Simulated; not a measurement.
# armchair germanene nanoribbon (N = 10, H edges): bands under strain

Wanted: the relaxed geometry and the bands of the armchair germanene nanoribbon (N = 10, H edges).

Main program and level: unnamed code; DFT PBE, plane waves, PAW; relaxation of a wire's period, in the first sound run; inputs show where later runs differ.

**1. Starting point**

The cell holds 24 atoms: 20 Ge and 4 H. Cell: a = 28.010 Å, b = 7.670 Å, c = 7.080 Å, α = 90.0°, β = 90.0°, γ = 90.0°. Vacuum lies along a and b. The structure's axis is c.

**2. Relaxing the period**

Band widths follow the bond lengths, so the wire is relaxed first. The atoms and the third cell vector are free; the box across stays fixed as vacuum. A Fermi-Dirac smearing is set since the result may be a metal. The pressure printed is a third of the stress's trace over the whole box, vacuum included; only the stress along the axis is relaxed.

Input file input.yaml:

```yaml
crystal:
  lattice:
    - [28.01, 0.0, 0.0]
    - [0.0, 7.67, 0.0]
    - [0.0, 0.0, 7.08]
  atoms:
    - { symbol: Ge, position: [0.171642212, 0.543676662, 0.0] }
    - { symbol: Ge, position: [0.317577232, 0.543676662, 0.0] }
    - { symbol: Ge, position: [0.463512252, 0.543676662, 0.0] }
    - { symbol: Ge, position: [0.609447272, 0.543676662, 0.0] }
    - { symbol: Ge, position: [0.755382291, 0.543676662, 0.0] }
    - { symbol: Ge, position: [0.171642212, 0.456323338, 0.333333333] }
    - { symbol: Ge, position: [0.317577232, 0.456323338, 0.333333333] }
    - { symbol: Ge, position: [0.463512252, 0.456323338, 0.333333333] }
    - { symbol: Ge, position: [0.609447272, 0.456323338, 0.333333333] }
    - { symbol: Ge, position: [0.755382291, 0.456323338, 0.333333333] }
    - { symbol: H, position: [0.87503664, 0.543676662, 0.393361582] }
    - { symbol: H, position: [0.124955373, 0.456323338, 0.439971751] }
    - { symbol: Ge, position: [0.244609722, 0.543676662, 0.5] }
    - { symbol: Ge, position: [0.390544742, 0.543676662, 0.5] }
    - { symbol: Ge, position: [0.536479762, 0.543676662, 0.5] }
    - { symbol: Ge, position: [0.682414782, 0.543676662, 0.5] }
    - { symbol: Ge, position: [0.828349801, 0.543676662, 0.5] }
    - { symbol: Ge, position: [0.244609722, 0.456323338, 0.833333333] }
    - { symbol: Ge, position: [0.390544742, 0.456323338, 0.833333333] }
    - { symbol: Ge, position: [0.536479762, 0.456323338, 0.833333333] }
    - { symbol: Ge, position: [0.682414782, 0.456323338, 0.833333333] }
    - { symbol: Ge, position: [0.828349801, 0.456323338, 0.833333333] }
    - { symbol: H, position: [0.124955373, 0.543676662, 0.893361582] }
    - { symbol: H, position: [0.87503664, 0.456323338, 0.939971751] }
kpoints:
  mp_grid: { grid: [1, 1, 12] }
scf:
  occupations: { method: fermi_dirac, width: 0.05 }
hamiltonian:
  xc: pbe
relax:
  cell: { fix: [a, b, alpha, beta, gamma] }
  max_steps: 45
  f_tol: 0.03
```

Command:

```sh
$ dft run input.yaml --threads 4 --pin off --max-ram 16384MiB --backend cpu --events-out ev --progress --plain --runs-dir out
```

Numbers of over 12 decimals in the logs are rounded to 6 here.

What it wrote:

```text
Engine: dft, aarch64-unknown-linux-gnu
Pseudopotentials: kind: paw
Pseudopotential: Ge, paw, valence charge 14, recommended cutoff 420 eV (normal), Ge.paw
Pseudopotential: H, paw, valence charge 1, recommended cutoff 420 eV (normal), H.paw
Functional definition: PBE
  parameter kappa = 0.804
  parameter beta = 0.066725
  exchange = pbe_x(kappa = kappa, mu = beta*pi^2/3)
  correlation = pbe_c(beta = beta)
Crystal: 24 atoms, lattice volume = 1521.044 Å³
Basis set: ecut = 420 eV, 29751 PW (Γ), exchange–correlation on 384×108×96 points (8 copies of the dense FFT grid, shifted against one another)
Bands: 171, of which v1, the nominal top of the filled ones, is band 142 counted from 1 (141 counted from 0)
Symmetry: 4 space group operations
Space group: P2/c (ITA 13), of the structure as read, at distance tolerance 1.2e-4 Å
k-points: 7 of 12
Non-local potential: Ge, projectors of the file, l = 0: 2, l = 1: 2, l = 2: 3, l = 3: 1
Non-local potential: H, projectors of the file, l = 0: 2, l = 1: 1
PAW form: soft (Blöchl's): semilocal exchange-correlation on the pseudo side does not see the compensation charge
PAW one-centre angular grid: Ge, 590 points (default); XC on 64 Gauss nodes
PAW one-centre angular grid: H, 110 points (default); XC on 64 Gauss nodes
Initial density: superposition of atomic densities (neutral atoms: chi_scale 0, normalization atom), corrected by the library's trained network
Initial wavefunctions: pseudopotential atomic-orbital guess
Functional: x = pbe(κ = 0.804, μ = 0.219515), c = pbe(β = 0.066725)
SCF iter   1: F=—  HF=-85951.071169 eV  |F-HF|=—  |Δ(HF+E_count)|=         —  Δρ=1.58e-3  dr2=1.18e-1  ethr=1.77e-3  ⟨swp⟩=6.0  Hψ=4309  notcnv=0  defer=15
preconditioner: auto → Resta (q_TF=auto, 2.063 Å⁻¹)  ε∞=1.6  [insulator: Δε(μ)=0.340 eV  Ē_g=21.223 eV  σ=0.050 eV  W_gap=0.94  n_scr=234 (ndim 8)  ℏωp=16.0 eV  f_vac=0.576  D(μ)=0.30/eV (n_scr^D=0)  ε∞_Penn≈1.6  vacuum switching on, ρ_ref=3.3e-2 e/Å³]
SCF iter   2: F=—  HF=-85951.118754 eV  |F-HF|=—  |Δ(HF+E_count)|=   4.76e-2  Δρ=1.19e-3  dr2=5.05e-1  ethr=4.14e-5  ⟨swp⟩=3.3  Hψ=2516  notcnv=0  defer=108
SCF iter   3: F=—  HF=-85951.119542 eV  |F-HF|=—  |Δ(HF+E_count)|=   7.88e-4  Δρ=1.20e-3  dr2=4.82e-1  ethr=4.14e-5  ⟨swp⟩=3.6  Hψ=1805  notcnv=0  defer=103
SCF iter   4: F=—  HF=-85951.088142 eV  |F-HF|=—  |Δ(HF+E_count)|=   3.14e-2  Δρ=6.17e-4  dr2=7.94e-2  ethr=4.14e-5  ⟨swp⟩=1.9  Hψ=1368  notcnv=0  defer=99
SCF iter   5: F=—  HF=-85951.083997 eV  |F-HF|=—  |Δ(HF+E_count)|=   4.14e-3  Δρ=1.54e-4  dr2=3.28e-3  ethr=2.80e-5  ⟨swp⟩=2.0  Hψ=1216  notcnv=0  defer=99
SCF iter   6: F=—  HF=-85951.084342 eV  |F-HF|=—  |Δ(HF+E_count)|=   3.45e-4  Δρ=6.59e-5  dr2=3.11e-4  ethr=1.16e-6  ⟨swp⟩=2.0  Hψ=1228  notcnv=0  defer=99
SCF iter   7: F=—  HF=-85951.084362 eV  |F-HF|=—  |Δ(HF+E_count)|=   2.00e-5  Δρ=2.22e-5  dr2=1.69e-5  ethr=1.10e-7  ⟨swp⟩=2.0  Hψ=1271  notcnv=0  defer=99
SCF iter   8: F=—  HF=-85951.084743 eV  |F-HF|=—  |Δ(HF+E_count)|=   3.81e-4  Δρ=1.35e-5  dr2=2.46e-6  ethr=5.95e-9  ⟨swp⟩=3.0  Hψ=2286  notcnv=0  defer=103
SCF iter   9: F=—  HF=-85951.084748 eV  |F-HF|=—  |Δ(HF+E_count)|=   4.88e-6  Δρ=5.94e-6  dr2=1.09e-6  ethr=8.65e-10  ⟨swp⟩=2.0  Hψ=2087  notcnv=0  defer=103
SCF iter  10: F=-85951.084748 eV  HF=-85951.084748 eV  |F-HF|=4.23e-8  |Δ(HF+E_count)|=   3.90e-8  Δρ=1.71e-6  dr2=7.61e-8  ethr=3.52e-11  ⟨swp⟩=3.0  Hψ=4444  notcnv=0
SCF 1 converged in 10 iterations: F = -85951.084748 eV  dr2 = 7.61e-8
  greatest PAW one-centre occupation: 0.998 electrons in one spin orbital (limit 2), on the Ge atom at site 21 (counted from 0), in its partial waves of l = 2
relax step   1: F+E_penalty+E_count = -85951.08474776 eV  Δ(F+E_penalty+E_count) = +0.000e0 eV  max|allowed force component| = 1.197e0 eV/Å  Δτ_max = 0.0000 Å  P = -0.412 GPa  Ω = 1521.044 Å³  fix = [a, b, alpha, beta, gamma]  reactions: a -0.627, b +0.317 GPa; alpha -0.095 GPa/rad  (10 SCF iters, dr2 threshold 1.00e-7 eV, accepted)
Crystal: 24 atoms, lattice volume = 1498.169 Å³
Basis set: ecut = 420 eV, 29319 PW (Γ), exchange–correlation on 384×108×96 points (8 copies of the dense FFT grid, shifted against one another)
Initial density: handed on by an earlier stage of this run
Initial wavefunctions: those handed on with the density
iter 1 solved again at ethr=1.43e-4 eV; its pass at ethr=3.10e-3 eV (dr2=4.07e-1 eV) is discarded
SCF iter   1: F=—  HF=-85951.597076 eV  |F-HF|=—  |Δ(HF+E_count)|=         —  Δρ=6.61e-3  dr2=4.15e-1  ethr=1.43e-4  ⟨swp⟩=8.3  Hψ=6202  notcnv=0  defer=1
preconditioner: auto → Resta (q_TF=auto, 2.068 Å⁻¹)  ε∞=1.6  [insulator: Δε(μ)=0.379 eV  Ē_g=21.340 eV  σ=0.050 eV  W_gap=0.96  n_scr=234 (ndim 8)  ℏωp=16.2 eV  f_vac=0.576  D(μ)=0.22/eV (n_scr^D=0)  ε∞_Penn≈1.6  vacuum switching on, ρ_ref=3.3e-2 e/Å³]
SCF iter   2: F=—  HF=-85951.548056 eV  |F-HF|=—  |Δ(HF+E_count)|=   4.90e-2  Δρ=3.26e-3  dr2=1.46e-1  ethr=1.43e-4  ⟨swp⟩=3.4  Hψ=1709  notcnv=0  defer=30
SCF iter   3: F=—  HF=-85951.707688 eV  |F-HF|=—  |Δ(HF+E_count)|=   1.60e-1  Δρ=2.09e-3  dr2=1.99e0  ethr=5.14e-5  ⟨swp⟩=4.9  Hψ=1775  notcnv=0  defer=46  recentre
SCF iter   4: F=—  HF=-85951.537442 eV  |F-HF|=—  |Δ(HF+E_count)|=   1.70e-1  Δρ=4.88e-4  dr2=7.92e-3  ethr=5.14e-5  ⟨swp⟩=3.1  Hψ=1604  notcnv=0  defer=112
SCF iter   5: F=—  HF=-85951.537207 eV  |F-HF|=—  |Δ(HF+E_count)|=   2.35e-4  Δρ=1.35e-4  dr2=4.04e-4  ethr=2.79e-6  ⟨swp⟩=1.9  Hψ=1311  notcnv=0  defer=110
SCF iter   6: F=—  HF=-85951.537472 eV  |F-HF|=—  |Δ(HF+E_count)|=   2.65e-4  Δρ=6.58e-5  dr2=4.60e-4  ethr=1.42e-7  ⟨swp⟩=2.0  Hψ=1372  notcnv=0  defer=110
SCF iter   7: F=—  HF=-85951.537415 eV  |F-HF|=—  |Δ(HF+E_count)|=   5.67e-5  Δρ=2.51e-5  dr2=2.05e-5  ethr=1.42e-7  ⟨swp⟩=2.0  Hψ=1310  notcnv=0  defer=110
SCF iter   8: F=—  HF=-85951.537417 eV  |F-HF|=—  |Δ(HF+E_count)|=   1.44e-6  Δρ=1.15e-5  dr2=3.36e-6  ethr=7.23e-9  ⟨swp⟩=2.0  Hψ=1341  notcnv=0  defer=110
SCF iter   9: F=-85951.537417 eV  HF=-85951.537417 eV  |F-HF|=5.17e-8  |Δ(HF+E_count)|=   4.97e-7  Δρ=3.32e-6  dr2=1.53e-7  ethr=8.45e-10  ⟨swp⟩=4.0  Hψ=3430  notcnv=0
SCF 2 converged in 9 iterations: F = -85951.537417 eV  dr2 = 1.53e-7
  greatest PAW one-centre occupation: 0.998 electrons in one spin orbital (limit 2), on the Ge atom at site 16 (counted from 0), in its partial waves of l = 2
[...]
relax step   5: F+E_penalty+E_count = -85951.61295726 eV  Δ(F+E_penalty+E_count) = -1.158e-3 eV  max|allowed force component| = 1.675e-2 eV/Å  Δτ_max = 0.0420 Å  P = +0.106 GPa  Ω = 1504.911 Å³  energy of the carried Pulay correction = +1.333e-3 eV  fix = [a, b, alpha, beta, gamma]  reactions: a +0.033, b +0.320 GPa; alpha -0.001 GPa/rad  (8 SCF iters, dr2 threshold 1.16e-7 eV, accepted)
Initial wavefunctions: pseudopotential atomic-orbital guess (no wavefunctions were taken with the density)
iter 1 solved again at ethr=1.84e-7 eV; its pass at ethr=3.10e-3 eV (dr2=5.22e-4 eV) is discarded
SCF iter   1: F=—  HF=-85951.611699 eV  |F-HF|=—  |Δ(HF+E_count)|=         —  Δρ=8.11e-6  dr2=2.01e-7  ethr=1.84e-7  ⟨swp⟩=6.4  Hψ=7541  notcnv=0  defer=3
eigensolver tolerance schedule: the retry pair's looser diagonalisation over-reported the residual by 2599.94 of it (diagonalisation noise at 0.18 of the residual, at the tolerance the schedule requests for it); recorded, not acted on — ethr = c·dr2/N_el stays at c = 1.0e-1
preconditioner: auto → Resta (q_TF=auto, 2.066 Å⁻¹)  ε∞=1.6  [insulator: Δε(μ)=0.373 eV  Ē_g=21.328 eV  σ=0.050 eV  W_gap=0.95  n_scr=234 (ndim 8)  ℏωp=16.1 eV  f_vac=0.579  D(μ)=0.22/eV (n_scr^D=0)  ε∞_Penn≈1.6  vacuum switching on, ρ_ref=3.3e-2 e/Å³]
SCF iter   2: F=—  HF=-85951.611726 eV  |F-HF|=—  |Δ(HF+E_count)|=   2.78e-5  Δρ=4.37e-6  dr2=8.12e-8  ethr=7.06e-11  ⟨swp⟩=3.0  Hψ=3288  notcnv=0  defer=2
SCF iter   3: F=—  HF=-85951.611727 eV  |F-HF|=—  |Δ(HF+E_count)|=   2.61e-7  Δρ=1.76e-6  dr2=3.48e-7  ethr=2.86e-11  ⟨swp⟩=3.0  Hψ=2445  notcnv=0  defer=2  recentre
SCF iter   4: F=—  HF=-85951.611727 eV  |F-HF|=—  |Δ(HF+E_count)|=   4.73e-9  Δρ=1.14e-6  dr2=3.05e-7  ethr=2.86e-11  ⟨swp⟩=2.0  Hψ=1362  notcnv=0  defer=2
SCF iter   5: F=—  HF=-85951.611727 eV  |F-HF|=—  |Δ(HF+E_count)|=   2.09e-8  Δρ=5.74e-7  dr2=1.07e-8  ethr=2.86e-11  ⟨swp⟩=2.0  Hψ=1273  notcnv=0  defer=2
SCF iter   6: F=—  HF=-85951.611727 eV  |F-HF|=—  |Δ(HF+E_count)|=  5.24e-10  Δρ=2.39e-7  dr2=4.36e-10  ethr=3.77e-12  ⟨swp⟩=2.0  Hψ=1252  notcnv=0  defer=2
SCF iter   7: F=-85951.611727 eV  HF=-85951.611727 eV  |F-HF|=5.82e-11  |Δ(HF+E_count)|=  5.82e-10  Δρ=7.98e-8  dr2=5.20e-11  ethr=1.00e-12  ⟨swp⟩=4.0  Hψ=3463  notcnv=0
SCF 6 converged in 7 iterations: F = -85951.611727 eV  dr2 = 5.20e-11
relax step   6: F+E_penalty+E_count = -85951.61172671 eV  Δ(F+E_penalty+E_count) = +1.231e-3 eV  max|allowed force component| = 1.676e-2 eV/Å  Δτ_max = 0.0000 Å  P = +0.105 GPa  Ω = 1504.911 Å³  fix = [a, b, alpha, beta, gamma]  reactions: a +0.032, b +0.321 GPa; alpha -0.001 GPa/rad  stress off target by 3.69e-2 GPa on what of the cell is left free  SCF on the basis re-selected at this cell (its energy is not comparable with the rows above)  (7 SCF iters)
basis re-selected at this cell: Δ(F+E_penalty+E_count) = +1.231e-3 eV, ΔP = -0.001 GPa vs the last step (what re-selecting the basis moved, of the pressure what is left beyond the Pulay correction that the steps carried, after the strain that the cell walked since its last selection, with what the two solves' SCF thresholds leave and, on support functions, any second-order correction that the steps lacked; it is no m [...]
SCF converged after 7 iterations
Free energy (F): -85951.611727 eV
Harris-Foulkes:  -85951.611727 eV  (|F-HF|=5.82e-11)
Internal energy: -85951.608747 eV  (E = F + TS)
E sigma→0 (E₀):  -85951.610237 eV
Entropy (-TS):   -0.002980 eV (-0.124 meV/atom)
Fermi energy:    -0.548984 eV
--- Per-component energies (eV) ---
  E_band       = -5441.152107
  E_kinetic    = 2253.973756
  E_local      = -128442.129256  (includes V_loc(G=0)·N_el)
  E_nonlocal   = 8353.000585
  E_hartree    = 59960.733174
  E_xc         = -1529.156261
  E_vxc        = -1311.803974  (∫ρ·V_xc dr)
  E_paw        = -40374.168763  (= ΣΔE_a)
  E_vpaw       = -6215.660528  (= ΣTr[D̂ρ^β])
  E_aug_tail   = 0.001454  (compensation charges beyond the density's cutoff)
  E_ewald      = 13826.136564
  E_smearing   = -0.002980  (= −TS)
  E_closure    = 0.000000  (closes the sum)
  Σ components = -85951.611727   (vs F -85951.611727, Δ=0.00e0)
--- Forces (eV/Å), atoms counted from 1 ---
  atom   1  Ge     0.00694194    -0.00957484    -0.00153595
  atom   2  Ge    -0.00235829     0.00870306     0.00088309
  atom   3  Ge    -0.00056639     0.00884076     0.00310547
  atom   4  Ge    -0.00055247     0.00671536     0.00269461
  atom   5  Ge    -0.00618035     0.00823407    -0.01675553
  atom   6  Ge     0.00694194     0.00957484     0.00153595
  atom   7  Ge    -0.00235829    -0.00870306    -0.00088309
  atom   8  Ge    -0.00056639    -0.00884076    -0.00310547
  atom   9  Ge    -0.00055247    -0.00671536    -0.00269461
  atom  10  Ge    -0.00618035    -0.00823407     0.01675553
  atom  11  H      0.01667030    -0.00289795     0.01623623
  atom  12  H     -0.01667030     0.00289795    -0.01623623
  atom  13  Ge     0.00618035     0.00823407    -0.01675553
  atom  14  Ge     0.00055247     0.00671536     0.00269461
  atom  15  Ge     0.00056639     0.00884076     0.00310547
  atom  16  Ge     0.00235829     0.00870306     0.00088309
  atom  17  Ge    -0.00694194    -0.00957484    -0.00153595
  atom  18  Ge     0.00618035    -0.00823407     0.01675553
  atom  19  Ge     0.00055247    -0.00671536    -0.00269461
  atom  20  Ge     0.00056639    -0.00884076    -0.00310547
  atom  21  Ge     0.00235829    -0.00870306    -0.00088309
  atom  22  Ge    -0.00694194     0.00957484     0.00153595
  atom  23  H     -0.01667030    -0.00289795     0.01623623
  atom  24  H      0.01667030     0.00289795    -0.01623623
  max |Σ_I F_I| component: 3.47e-18 eV/Å
--- Stress (GPa, compression-positive) ---
        0.032348       0.000000       0.000000
        0.000000       0.320824       0.001106
        0.000000       0.001106      -0.036907
  P = ⅓ Tr σ = 0.1054 GPa (1.054 kbar)
--- Relaxed structure (5 steps of the walk, 5 accepted, 1 SCFs on fresh bases) ---
  F+E_penalty+E_count = -85951.61172671 eV   max|allowed force component| = 1.676e-2 eV/Å   (the final SCF, on the basis selected at the relaxed cell)
  cell:  # Å, volume = 1504.9113 Å³
    - [28.01, 0.0, 0.0]
    - [0.0, 7.67, 0]
    - [0.0, 0, 7.004908]
  atoms:
    - { symbol: Ge, position: [0.177923, 0.547304, 0.00599508] }
    - { symbol: Ge, position: [0.319675, 0.542039, -0.000679679] }
    - { symbol: Ge, position: [0.463943, 0.543428, -0.000270361] }
    - { symbol: Ge, position: [0.608024, 0.545168, 0.000798439] }
    - { symbol: Ge, position: [0.752230, 0.544849, -4.913126518353247e-5] }
    - { symbol: Ge, position: [0.177923, 0.452696, 0.327338] }
    - { symbol: Ge, position: [0.319675, 0.457961, 0.334013] }
    - { symbol: Ge, position: [0.463943, 0.456572, 0.333604] }
    - { symbol: Ge, position: [0.608024, 0.454832, 0.332535] }
    - { symbol: Ge, position: [0.752230, 0.455151, 0.333382] }
    - { symbol: H, position: [0.868618, 0.497414, 0.395619] }
    - { symbol: H, position: [0.131382, 0.502586, 0.437714] }
    - { symbol: Ge, position: [0.247770, 0.544849, 0.499951] }
    - { symbol: Ge, position: [0.391976, 0.545168, 0.500798] }
    - { symbol: Ge, position: [0.536057, 0.543428, 0.499730] }
    - { symbol: Ge, position: [0.680325, 0.542039, 0.499320] }
    - { symbol: Ge, position: [0.822077, 0.547304, 0.505995] }
    - { symbol: Ge, position: [0.247770, 0.455151, 0.833382] }
    - { symbol: Ge, position: [0.391976, 0.454832, 0.832535] }
    - { symbol: Ge, position: [0.536057, 0.456572, 0.833604] }
    - { symbol: Ge, position: [0.680325, 0.457961, 0.834013] }
    - { symbol: Ge, position: [0.822077, 0.452696, 0.827338] }
    - { symbol: H, position: [0.131382, 0.497414, 0.895619] }
    - { symbol: H, position: [0.868618, 0.502586, 0.937714] }
```

Wall time 3.6 min (4 threads of Arm Neoverse V1, shared host); peak memory 5.1 GiB.

Step by step:

```
step  energy less that of the first step (eV)  largest force component (eV/Å)  pressure (GPa)  volume (Å³)
   1                                   0.0000                          1.1969           -0.41      1521.04
   2                                  -0.4527                          0.1810            0.06      1498.17
   3                                  -0.5119                          0.1333            0.07      1505.11
   4                                  -0.5271                          0.0431            0.10      1505.08
   5                                  -0.5282                          0.0167            0.11      1504.91
  6*                                  -0.5270                          0.0168            0.11      1504.91
```

Relaxation steps marked * repeat the geometry before them on a plane-wave basis chosen anew for their cell, so energy and pressure can jump there.

Forces are held to the 4 operations that the run works with; a distortion that breaks them can't arise in this run.

| cell as run | before | after | change |
| --- | --- | --- | --- |
| c (Å) | 7.080 | 7.005 | -1.1 % |

The atoms that moved most (Å, along periodic axes as changes of fractional coordinates times the final cell, across vacuum about the mean position):

```csv
atom,dx,dy,dz,length
H23,0.180,-0.355,0.016,0.398
H12,0.180,0.355,-0.016,0.398
H11,-0.180,-0.355,0.016,0.398
H24,-0.180,0.355,-0.016,0.398
Ge1,0.176,0.028,0.042,0.183
Ge6,0.176,-0.028,-0.042,0.183
Ge17,-0.176,0.028,0.042,0.183
Ge22,-0.176,-0.028,-0.042,0.183
```

This step gave:

| Quantity | Value |
| --- | --- |
| energy at zero smearing | -85951.6102 eV |
| cell length along the wire | 7.005 Å |

The cell's length comes to 7.005 Å with spin left out.

[end of part 1 of 3]

[Logs are printed without paths, hosts, clocks, repeated set-up lines and the standing remarks that a program may print on its own settings, such as how far it seeks lower states.]

[Hosts, paths, dates, database ids (printed as entryN), source tags and the programs' standing remarks are cut or masked in the printed files.]
